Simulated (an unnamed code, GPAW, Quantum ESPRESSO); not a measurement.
**WI2O2: valence-band photoemission**

Wanted: projected DOS of WI2O2, weighted into photoemission and X-ray emission spectra, at several levels of theory.

Method: DFT, PBEsol, plane-wave PAW, default files, scalar-relativistic, in the first sound run; inputs show where later runs differ, in the unnamed code, Quantum ESPRESSO 7.5 and GPAW 26.7.0.

**1. The structure**

It takes space group Immm (No. 71, orthorhombic). The conventional cell has a = 3.748 Å, b = 3.905 Å, c = 16.628 Å, α = 90.00°, β = 90.00°, γ = 90.00°. W has 4 O at 1.87 to 1.95 Å and 2 I at 2.67 Å nearest. I has 1 W at 2.67 Å nearest. Nearest to O lie 2 W at 1.87 Å. O has 2 W at 1.95 Å nearest. Farther neighbours and most contacts between anions are not listed.

**2. The base run**

First the ground state, then the DOS by atom and shell, which the cross sections turn into spectra. The DOS is taken on a denser mesh than the density.

input.yaml reads:

```yaml
crystal:
  lattice:
    - [-1.8742, 1.95245, 8.31415]
    - [1.8742, -1.95245, 8.31415]
    - [1.8742, 1.95245, -8.31415]
  atoms:
    - { symbol: W, position: [0.0, 0.0, 0.0], spin: 0.6 }
    - { symbol: I, position: [0.83928, 0.83928, 0.0] }
    - { symbol: I, position: [0.16072, 0.16072, 0.0] }
    - { symbol: O, position: [0.0, 0.5, 0.5] }
    - { symbol: O, position: [0.5, 0.0, 0.5] }
magnetization:
  spin_polarized: true
kpoints:
  mp_grid: { grid: [10, 10, 10] }
  band_path:
    path:
      - [[0.0, 0.0, 0.0], [0.5, 0.5, -0.5], [0.262704, 0.737296, -0.262704]]
      - [[-0.262704, 0.262704, 0.262704], [0.0, 0.0, 0.0], [0.263787, -0.263787, 0.263787]]
      - [[0.736213, 0.263787, -0.263787], [0.5, 0.5, -0.5]]
      - [[0.0, 0.0, 0.0], [0.0, 0.5, 0.0], [0.25, 0.25, 0.25], [0.5, 0.0, 0.0], [0.0, 0.0, 0.0]]
    npoints: 10
scf:
  occupations: { method: fermi_dirac, width: 0.02 }
  n_extra_bands: 14
hamiltonian:
  xc: pbesol
  pseudopotentials: { kind: paw }
output:
  forces: true
  stress: true
  dos:
    projected: true
    de: 0.05
    e_range: [-30, 12]
    nscf_kmesh: { grid: [16, 16, 16] }
  fatbands: true
  write_density: true
  write_potential: true
  elf: true
  volumetric_format: npy
```

Command:

```bash
> dft run input.yaml --threads 4 --pin off --max-ram 12288MiB --backend cpu --events-out ev --progress --plain --runs-dir out
```

Numbers of over 12 decimals in the logs are rounded to 6 here.

What it wrote:

```text
basis.fft_grid_basis auto: the FFT boxes are laid along the combinations [[1, -1, 0], [0, 1, 0], [0, 1, 1]] of the cell's own vectors, 5.413, 8.744 and 3.748 Å long. The dense box has 40×60×27 points. Along the cell's own vectors, as sized, it would have 60×60×60, 3.33 times as many. Of the 8 symmetry operations that the crystal satisfies within crystal.symmetry.tolerance (time reversal apart; of a slab, those that k [...]
scf.n_extra_bands = 14 over 30 filled bands (N_el = 60.0): the run solves 44 bands
Engine: dft, x86_64-unknown-linux-gnu
Pseudopotentials: kind: paw
Pseudopotential: W, paw, valence charge 14, recommended cutoff 420 eV (normal), W.paw
Pseudopotential: I, paw, valence charge 17, recommended cutoff 420 eV (normal), I.paw
Pseudopotential: O, paw, valence charge 6, recommended cutoff 420 eV (normal), O.paw
Functional definition: PBEsol
  exchange = pbesol_x
  correlation = pbesol_c
Crystal: 5 atoms, lattice volume = 121.695 Å³
Basis set: ecut = 420 eV, 2383 PW (Γ), FFT grids on a1−a2, a2, a2+a3, exchange–correlation on 80×120×54 points (8 copies of the dense FFT grid, shifted against one another)
Bands: 44, of which v1, the nominal top of the filled ones, is band 30 counted from 1 (29 counted from 0)
Symmetry: 8 space group operations
Space group: Immm (ITA 71), of the structure as read, at distance tolerance 5.0e-5 Å
Magnetic group: BNS 71.533 (UNI 631), of the structure as read, at distance tolerance 5.0e-5 Å
k-points: 171 of 1000
Non-local potential: W, projectors of the file, l = 0: 3, l = 1: 2, l = 2: 2, l = 3: 1
Non-local potential: I, projectors of the file, l = 0: 2, l = 1: 2, l = 2: 2, l = 3: 2
Non-local potential: O, projectors of the file, l = 0: 2, l = 1: 2, l = 2: 1
PAW form: soft (Blöchl's): semilocal exchange-correlation on the pseudo side does not see the compensation charge
PAW frozen core: W, regenerated for the run's functional, and the local potential with it (the file was generated under x = pbe(κ = 0.804, μ = 0.219515), c = pbe(β = 0.066725))
PAW frozen core: I, regenerated for the run's functional, and the local potential with it (the file was generated under x = pbe(κ = 0.804, μ = 0.219515), c = pbe(β = 0.066725))
PAW frozen core: O, regenerated for the run's functional, and the local potential with it (the file was generated under x = pbe(κ = 0.804, μ = 0.219515), c = pbe(β = 0.066725))
PAW one-centre angular grid: W, 590 points (default); XC on 64 Gauss nodes
PAW one-centre angular grid: I, 590 points (default); XC on 64 Gauss nodes
PAW one-centre angular grid: O, 110 points (default); XC on 64 Gauss nodes
Initial density: superposition of atomic densities (chi_scale 0.1, normalization cell, long waves kept (reshape's long-wave potential 0.16 eV rms))
Starting moments: Σ|m| = 0.6 μB on 1 of 5 sites
Initial wavefunctions: pseudopotential atomic-orbital guess
Functional: x = pbesol(κ = 0.804, μ = 0.123457), c = pbesol(β = 0.046)
SCF iter   1: F=—  HF=-26244.496463 eV  |F-HF|=—  |Δ(HF+E_count)|=         —  Δρ=2.35e-2 (↑2.35e-2 ↓2.19e-2)  dr2=2.29e0  dr2_m=5.35e-2  M=0.020 μB ∫|m|=0.102 μB  β_m=0.30  ethr=3.10e-3  ⟨swp⟩=7.9  Hψ=74573  notcnv=0  defer=271
Mixer restart at iter 1: flushing history
preconditioner: auto → Kerker (q_TF=auto, 2.425 Å⁻¹)  [metal: Δε(μ)=0.003 eV  Ē_g=11.833 eV  σ=0.020 eV  W_gap=0.03  n_scr=26 (ndim 8)  ℏωp=17.8 eV  f_vac=0.069  D(μ)=0.88/eV (n_scr^D=2)]
spin=Collinear: Kerker preconditioning applied to the charge; magnetization (m = ρ↑ − ρ↓) channel mixes plain (no charge-response kernel on spin).
SCF iter   2: F=—  HF=-26244.140502 eV  |F-HF|=—  |Δ(HF+E_count)|=   3.56e-1  Δρ=1.44e-2 (↑1.44e-2 ↓1.31e-2)  dr2=6.59e-1  dr2_m=2.95e-2  M=0.004 μB ∫|m|=0.073 μB  β_m=0.46  ethr=3.10e-3  ⟨swp⟩=2.0  Hψ=19684  notcnv=0  defer=2211
SCF iter   3: F=—  HF=-26243.993823 eV  |F-HF|=—  |Δ(HF+E_count)|=   1.47e-1  Δρ=5.88e-3 (↑5.88e-3 ↓5.79e-3)  dr2=9.00e-2  dr2_m=3.02e-3  M=0.012 μB ∫|m|=0.051 μB  β_m=0.68  ethr=1.10e-3  ⟨swp⟩=2.0  Hψ=20780  notcnv=0  defer=3197
SCF iter   4: F=—  HF=-26243.980274 eV  |F-HF|=—  |Δ(HF+E_count)|=   1.35e-2  Δρ=1.05e-3 (↑1.00e-3 ↓1.05e-3)  dr2=1.06e-2  dr2_m=6.61e-5  M=0.004 μB ∫|m|=0.016 μB  β_m=0.83  ethr=1.50e-4  ⟨swp⟩=2.2  Hψ=19395  notcnv=0  defer=3229
SCF iter   5: F=—  HF=-26243.982157 eV  |F-HF|=—  |Δ(HF+E_count)|=   1.88e-3  Δρ=8.26e-4 (↑8.26e-4 ↓8.03e-4)  dr2=3.81e-3  dr2_m=5.65e-6  M=0.002 μB ∫|m|=0.006 μB  β_m=0.84  ethr=1.77e-5  ⟨swp⟩=2.0  Hψ=21673  notcnv=0  defer=3229
SCF iter   6: F=—  HF=-26243.983572 eV  |F-HF|=—  |Δ(HF+E_count)|=   1.41e-3  Δρ=4.77e-4 (↑4.25e-4 ↓4.77e-4)  dr2=1.59e-3  dr2_m=7.73e-6  M=-0.001 μB ∫|m|=0.002 μB  β_m=0.79  ethr=6.35e-6  ⟨swp⟩=2.0  Hψ=21619  notcnv=0  defer=3229
SCF iter   7: F=—  HF=-26243.983920 eV  |F-HF|=—  |Δ(HF+E_count)|=   3.48e-4  Δρ=1.90e-4 (↑1.58e-4 ↓1.90e-4)  dr2=5.08e-4  dr2_m=1.59e-6  M=-0.001 μB ∫|m|=0.002 μB  β_m=0.90  ethr=2.65e-6  ⟨swp⟩=1.9  Hψ=16458  notcnv=0  defer=3229
SCF iter   8: F=—  HF=-26243.984227 eV  |F-HF|=—  |Δ(HF+E_count)|=   3.07e-4  Δρ=1.41e-4 (↑1.41e-4 ↓1.09e-4)  dr2=1.07e-4  dr2_m=6.29e-7  M=-0.000 μB ∫|m|=0.001 μB  β_m=0.89  ethr=8.47e-7  ⟨swp⟩=2.0  Hψ=19274  notcnv=0  defer=3229
SCF iter   9: F=—  HF=-26243.984279 eV  |F-HF|=—  |Δ(HF+E_count)|=   5.22e-5  Δρ=5.58e-5 (↑5.58e-5 ↓3.71e-5)  dr2=1.99e-5  dr2_m=2.26e-7  M=-0.000 μB ∫|m|=0.001 μB  β_m=0.94  ethr=1.79e-7  ⟨swp⟩=2.0  Hψ=18063  notcnv=0  defer=3229
SCF iter  10: F=—  HF=-26243.984286 eV  |F-HF|=—  |Δ(HF+E_count)|=   6.67e-6  Δρ=3.80e-5 (↑2.73e-5 ↓3.80e-5)  dr2=1.94e-5  dr2_m=4.51e-8  M=-0.000 μB ∫|m|=0.000 μB  β_m=0.95  ethr=3.32e-8  ⟨swp⟩=2.0  Hψ=20834  notcnv=0  defer=3229
SCF iter  11: F=—  HF=-26243.984287 eV  |F-HF|=—  |Δ(HF+E_count)|=   1.64e-6  Δρ=1.74e-5 (↑1.48e-5 ↓1.74e-5)  dr2=6.69e-6  dr2_m=5.62e-9  M=-0.000 μB ∫|m|=0.000 μB  β_m=0.96  ethr=3.23e-8  ⟨swp⟩=1.1  Hψ=15080  notcnv=0  defer=3229
SCF iter  12: F=—  HF=-26243.984287 eV  |F-HF|=—  |Δ(HF+E_count)|=   2.27e-7  Δρ=9.49e-6 (↑9.49e-6 ↓8.45e-6)  dr2=1.02e-6  dr2_m=6.96e-10  M=0.000 μB ∫|m|=0.000 μB  β_m=0.95  ethr=1.12e-8  ⟨swp⟩=1.0  Hψ=15048  notcnv=0  defer=3229
SCF iter  13: F=—  HF=-26243.984287 eV  |F-HF|=—  |Δ(HF+E_count)|=   2.65e-8  Δρ=3.35e-6 (↑2.50e-6 ↓3.35e-6)  dr2=6.38e-8  dr2_m=1.36e-9  M=0.000 μB ∫|m|=0.000 μB  β_m=0.97  ethr=1.69e-9  ⟨swp⟩=2.0  Hψ=17935  notcnv=0  defer=3229
SCF iter  14: F=—  HF=-26243.984287 eV  |F-HF|=—  |Δ(HF+E_count)|=   1.97e-8  Δρ=2.16e-6 (↑2.16e-6 ↓1.57e-6)  dr2=5.08e-8  dr2_m=1.58e-10  M=0.000 μB ∫|m|=0.000 μB  β_m=0.99  ethr=1.06e-10  ⟨swp⟩=2.0  Hψ=19950  notcnv=0  defer=3229
SCF iter  15: F=—  HF=-26243.984287 eV  |F-HF|=—  |Δ(HF+E_count)|=   5.86e-9  Δρ=8.52e-7 (↑8.52e-7 ↓8.11e-7)  dr2=6.25e-9  dr2_m=2.03e-12  M=0.000 μB ∫|m|=0.000 μB  β_m=0.93  ethr=8.46e-11  ⟨swp⟩=1.9  Hψ=16613  notcnv=0  defer=3229
SCF iter  16: F=-26243.984287 eV  HF=-26243.984287 eV  |F-HF|=4.14e-9  |Δ(HF+E_count)|=  5.82e-10  Δρ=8.09e-7 (↑7.73e-7 ↓8.09e-7)  dr2=5.14e-9  dr2_m=5.89e-13  M=0.000 μB ∫|m|=0.000 μB  ethr=1.04e-11  ⟨swp⟩=14.5  Hψ=115808  notcnv=0
SCF 1 converged in 16 iterations: F = -26243.984287 eV  dr2 = 5.14e-9
  greatest PAW one-centre occupation: 1.000 electrons in one spin orbital (limit 2), on the W atom at site 0 (counted from 0), in its partial waves of l = 0
WARN: the starting moments were not kept: the SCF closed with an absolute magnetisation of 1.5e-6 μB, where they sum to 0.6 μB in size (1 site). That is at most 0.1 of that sum. Measured as dr2_m measures the in/out step, that magnetisation stands 4.8e-13 eV from none, at or under the dr2_threshold of 1.0e-7 eV: it is no larger than a step whose dr2_m would equal this threshold. The system may hold no moment; this SC [...]
NSCF: frozen V_eff on 94 k-points
NSCF: frozen V_eff on 621 k-points
SCF converged after 16 iterations
Magnetization: 0.0000 μB (30.0000 up, 30.0000 down)
Absolute magnetization: 0.0000 μB (∫|ρ↑−ρ↓|, with the PAW one-centre terms)
Spin contamination: 0.0000 ħ² per cell (⟨S²⟩ above its minimum at these occupations)
Per-site moments (μB) at R_I (Å): [(3.6420125601308597e-7, 0.773108), (-7.259961863883318e-8, 1.102406), (-7.259961879057209e-8, 1.1024064051), (-5.618758563812113e-8, 0.773108), (-2.8289198966528745e-7, 0.805386)]
Free energy (F): -26243.984287 eV
Harris-Foulkes:  -26243.984287 eV  (|F-HF|=4.14e-9)
Internal energy: -26243.982785 eV  (E = F + TS)
E sigma→0 (E₀):  -26243.983536 eV
Entropy (-TS):   -0.001502 eV (-0.300 meV/atom)
Fermi energy:    6.955101 eV
--- Per-component energies (eV) ---
  E_band       = -1070.620143
  E_kinetic    = 1171.092198
  E_local      = -6494.698039  (includes V_loc(G=0)·N_el)
  E_nonlocal   = -80.745050
  E_hartree    = 3019.847782
  E_xc         = -661.113898
  E_vxc        = -676.867460  (∫ρ·V_xc dr)
  E_paw        = -18211.646937  (= ΣΔE_a)
  E_vpaw       = -1029.100553  (= ΣTr[D̂ρ^β])
  E_aug_tail   = 0.004970  (compensation charges beyond the density's cutoff)
  E_ewald      = -4987.840462
  E_core_change = 1.116652  (= ΣΔE_core)
  E_smearing   = -0.001502  (= −TS)
  E_closure    = -0.000000  (closes the sum)
  Σ components = -26243.984287   (vs F -26243.984287, Δ=0.00e0)
--- Forces (eV/Å), atoms counted from 1 ---
  atom   1  W      0.00000000     0.00000000     0.00000000
  atom   2  I      0.00000000     0.00000000    -0.20213542
  atom   3  I      0.00000000     0.00000000     0.20213542
  atom   4  O      0.00000000     0.00000000     0.00000000
  atom   5  O      0.00000000     0.00000000     0.00000000
  max |Σ_I F_I| component: 1.58e-30 eV/Å
--- Stress (GPa, compression-positive) ---
        2.403680       0.000000       0.000000
        0.000000      -8.268490       0.000000
        0.000000       0.000000       1.732926
  P = ⅓ Tr σ = -1.3773 GPa (-13.773 kbar)
--- Band table (eV; the first three rows and the last of 342) ---
  k-point 0 ↑: bands = [... 26 lower, 5.2138, 6.1318, 6.4687, 6.6795, 6.9941, 7.3750, 7.5734, 9.3542, ... 10 higher]
  k-point 1 ↑: bands = [... 26 lower, 5.5341, 5.9680, 6.3561, 6.6233, 7.2569, 7.4119, 7.6022, 9.4935, ... 10 higher]
  k-point 2 ↑: bands = [... 26 lower, 5.4851, 5.5819, 5.6157, 5.9632, 7.8626, 8.0947, 8.5407, 9.8058, ... 10 higher]
  k-point 170 ↓: bands = [... 26 lower, 5.2050, 5.3401, 6.1145, 6.4687, 6.4844, 7.8551, 8.0344, 10.0174, ... 10 higher]
```

The job ended after 73 s (4 threads of Intel Xeon 6975P-C (Granite Rapids), shared host; peak memory 2.7 GiB).

This step gave:

- free energy: -26243.9843 eV
- energy at zero smearing: -26243.9835 eV
- smearing term TS: 0.001502 eV
- Fermi energy: 6.955 eV
- symmetry operations: 8
- pressure: -1.377 GPa
- zero of energy: Fermi level
- share of occupied states in no projected shell: 0.0053 of the occupied states in the window
- DOS at the Fermi level: 0.8485 states/eV/cell

Electronic bands along the path, in eV, zero at the Fermi level; # counts the bands kept:

```csv
point,up #13,up #14,up #15,up #16,down #13,down #14,down #15,down #16
Γ,-0.44,-0.23,0.09,0.47,-0.44,-0.23,0.09,0.47
halfway,-0.54,-0.44,-0.21,0.75,-0.54,-0.44,-0.21,0.75
X,-0.79,-0.44,-0.42,0.95,-0.79,-0.44,-0.42,0.95
halfway,-0.94,-0.57,1.01,1.35,-0.94,-0.57,1.01,1.35
F2,-1.28,-0.16,0.98,3.00,-1.28,-0.16,0.98,3.00
jump to Σ0,-1.28,-0.16,0.98,3.00,-1.28,-0.16,0.98,3.00
halfway,-1.07,-0.12,0.65,1.67,-1.07,-0.12,0.65,1.67
Γ,-0.44,-0.23,0.09,0.47,-0.44,-0.23,0.09,0.47
halfway,-1.14,0.14,0.82,1.41,-1.14,0.14,0.82,1.41
Y0,-1.27,0.06,1.10,2.50,-1.27,0.06,1.10,2.50
jump to U0,-1.27,0.06,1.10,2.50,-1.27,0.06,1.10,2.50
halfway,-0.90,-0.26,1.14,1.16,-0.90,-0.26,1.14,1.16
X,-0.79,-0.44,-0.42,0.95,-0.79,-0.44,-0.42,0.95
jump to Γ,-0.44,-0.23,0.09,0.47,-0.44,-0.23,0.09,0.47
halfway,-1.11,-0.20,0.71,1.51,-1.11,-0.20,0.71,1.51
R,-1.34,-0.14,0.95,2.94,-1.34,-0.14,0.95,2.94
halfway,-1.34,-0.99,1.35,3.01,-1.34,-0.99,1.35,3.01
W,-1.65,-1.49,2.57,3.06,-1.65,-1.49,2.57,3.06
halfway,-1.41,-1.12,1.55,2.52,-1.41,-1.12,1.55,2.52
S,-1.41,0.09,1.08,2.48,-1.41,0.09,1.08,2.48
halfway,-1.16,0.06,0.88,1.28,-1.16,0.06,0.88,1.28
Γ,-0.44,-0.23,0.09,0.47,-0.44,-0.23,0.09,0.47
```

Of the projections kept (W s, W d, I s, I p, O s, O p, not projected), the largest for each band there; the rest of the weight can lie on other orbitals:

```csv
point,up #13,up #14,up #15,up #16,down #13,down #14,down #15,down #16
Γ,W d 1.00,I p 0.98,I p 0.98,I p 0.52,W d 1.00,I p 0.98,I p 0.98,I p 0.52
X,I p 0.98,W d 1.00,I p 0.98,I p 0.63,I p 0.98,W d 1.00,I p 0.98,I p 0.63
F2,I p 0.78,I p 0.98,I p 0.64,W d 0.58,I p 0.78,I p 0.98,I p 0.64,W d 0.58
Σ0,I p 0.78,I p 0.98,I p 0.64,W d 0.58,I p 0.78,I p 0.98,I p 0.64,W d 0.58
Γ,W d 1.00,I p 0.98,I p 0.98,I p 0.52,W d 1.00,I p 0.98,I p 0.98,I p 0.52
Y0,I p 0.83,I p 0.99,I p 0.69,W d 0.58,I p 0.83,I p 0.99,I p 0.69,W d 0.58
```

The DOS has structure finer than the step of the table below, so its rows give means over 2 eV, whole bins alone (the curve runs from -21.2 to 9.78 eV). Peaks (eV: height): total -12.1: 7.02, -3.9: 5.06, -2.6: 5.21, -1.6: 8.39; I 5p -4.0: 2.02, -2.5: 2.82, -1.6: 5.65, 0.9: 2.12; O 2p -5.2: 2.65, -4.8: 2.82, -4.3: 2.17, -2.6: 2.32; W 5d 0.9: 2.48, 2.5: 1.93, 3.0: 1.83, 3.6: 1.57; I 5s -12.1: 6.56.

* holds the states left over by the projection beside any projected weight of its own. The DOS by E, zero at the Fermi level; means over each step; 7 of 8 lines; values in states/eV/cell:

```csv
E (eV),total,I 5p,O 2p,W 5d,I 5s,W 6s,W 6p*
-20,0.478,0.00133,0.00147,0.0625,3.4e-4,0.0554,0.00217
-18,1.52,0.00336,0.00451,0.125,4.4e-4,0.0542,0.0232
-16,0,0,0,0,0,0,0
-14,0,0,0,0,0,0,0
-12,2.00,0.0188,0.00857,0.0561,1.87,0.0404,0.00307
-10,0,0,0,0,0,0,0
-8,0.729,0.00316,0.477,0.192,8.4e-4,0.0360,0.00706
-6,2.20,0.118,1.38,0.625,0.00512,0.0155,0.0272
-4,3.35,0.916,1.67,0.573,0.0517,0.0748,0.0528
-2,4.64,3.11,1.11,0.345,0.0199,0.00985,0.0369
0,1.87,1.23,0.152,0.467,0.00270,0.00107,0.0184
2,1.96,0.181,0.542,1.16,0.00683,0.00702,0.0583
4,1.31,0.322,0.171,0.602,0.0266,0.0462,0.110
6,2.02,0.0267,0.0645,0.257,0.00590,0.138,1.43
8,3.27,0.0219,0.0854,0.195,0.00296,0.109,2.80
```

This run's widths, added to any smearing of the DOS itself: Gaussian 0.35 eV, Lorentzian 0.1 eV. The intensity by binding energy, zero at the Fermi level; values in % of the maximum within 13 eV:

```csv
binding energy (eV),21.2 eV,40.8 eV,150 eV,1486.7 eV,9251.7 eV
-1,0.665,0.473,0.478,0.514,0.234
0,11.4,5.11,3.82,9.95,4.51
1,65.4,36.7,35.9,51.7,24.0
2,66.4,49.5,53.3,47.2,21.8
3,46.9,48.3,56.9,27.1,12.3
4,69.5,80.1,78.3,48.4,20.7
5,61.9,98.0,99.6,31.6,10.1
6,37.0,62.0,61.3,19.3,5.44
7,12.9,23.5,26.1,5.79,1.69
8,10.9,19.3,19.9,5.53,1.65
9,1.35,2.30,2.41,0.839,0.347
10,0.256,0.420,0.658,0.444,0.340
11,-,0.339,1.15,1.28,1.21
12,-,8.69,65.6,89.5,90.0
13,-,0.659,3.57,4.68,4.58
14,-,0.164,0.593,0.508,0.433
15,-,0.147,0.550,0.302,0.196
16,-,0.198,0.908,0.347,0.144
17,-,0.631,3.71,1.12,0.263
18,-,23.6,148,42.4,8.12
19,-,14.0,73.0,23.4,5.18
20,-,1.94,9.43,3.17,0.749
21,-,0.182,0.848,0.287,0.0771
```

Maxima picked by a test of local sharpness, so broad peaks and shoulders can be missing; peaks within 0.45 eV of a curve's cut are left out. Valence peaks, by row, the first 40 of 41 rows:

```csv
photon energy (eV),binding energy (eV),height (% of the maximum within 13 eV),main shell,its share (%)
21.2,8.5,11.9,O 2p,58.78
21.2,7.65,17.42,O 2p,62.2
21.2,5.1,62.5,O 2p,54.04
21.2,4.1,71.67,I 5p,38.42
21.2,2.6,71.68,I 5p,58.73
21.2,1.6,100,I 5p,69.86
40.8,19.5,14.96,O 2s,66.04
40.8,18.6,25.3,O 2s,68.83
40.8,18.1,24.1,O 2s,83.1
40.8,12.15,10.55,I 5s,50.33
40.8,8.5,20.79,O 2p,70.97
40.8,7.65,30.98,O 2p,73.78
40.8,5.15,100,O 2p,70.79
40.8,4.35,87.57,O 2p,69.13
40.8,2.6,68.9,O 2p,78.63
40.8,1.6,65.33,O 2p,43.66
150,19.5,72.95,O 2s,97.96
150,18,148.8,O 2s,99.32
150,12.1,72.94,I 5s,96.09
150,8.5,20.72,O 2p,91.63
150,7.6,32.4,O 2p,90.78
150,5.05,100,O 2p,91.88
150,4.45,89.69,O 2p,88.74
150,2.6,81.52,O 2p,85.55
150,1.65,57.15,O 2p,65.58
1487,19.5,24.39,O 2s,78.58
1487,18.55,41.37,O 2s,82.35
1487,18.05,42.96,O 2s,91.94
1487,12.15,100,I 5s,94.9
1487,8.5,6.106,W 5d,86.23
1487,7.65,8.419,W 5d,83.09
1487,5.15,32.51,W 5d,74.93
1487,4.05,49.8,I 5p,48.41
1487,2.55,43.09,I 5p,85.37
1487,1.6,80.12,I 5p,75.93
9252,19.5,5.64,O 2s,60.03
9252,18.6,8.657,O 2s,68.92
9252,12.1,100,I 5s,98.05
9252,4.05,21.26,I 5p,55.75
9252,2.55,20.03,I 5p,90.29
```

[end of part 1 of 7]

[Logs are printed without paths, hosts, clocks, repeated set-up lines and the standing remarks that a program may print on its own settings, such as how far it seeks lower states.]

[Hosts, paths, dates, database ids (printed as entryN), source tags and the programs' standing remarks are cut or masked in the printed files.]

[Maps of the electrostatic potential energy from the unnamed code leave out the sawtooth potential of an applied field or a dipole correction, so their vacuum need not be flat; work functions include it.]

[Peak lists hold at most the 14 tallest peaks of each spectrum; further lines can be left out.]
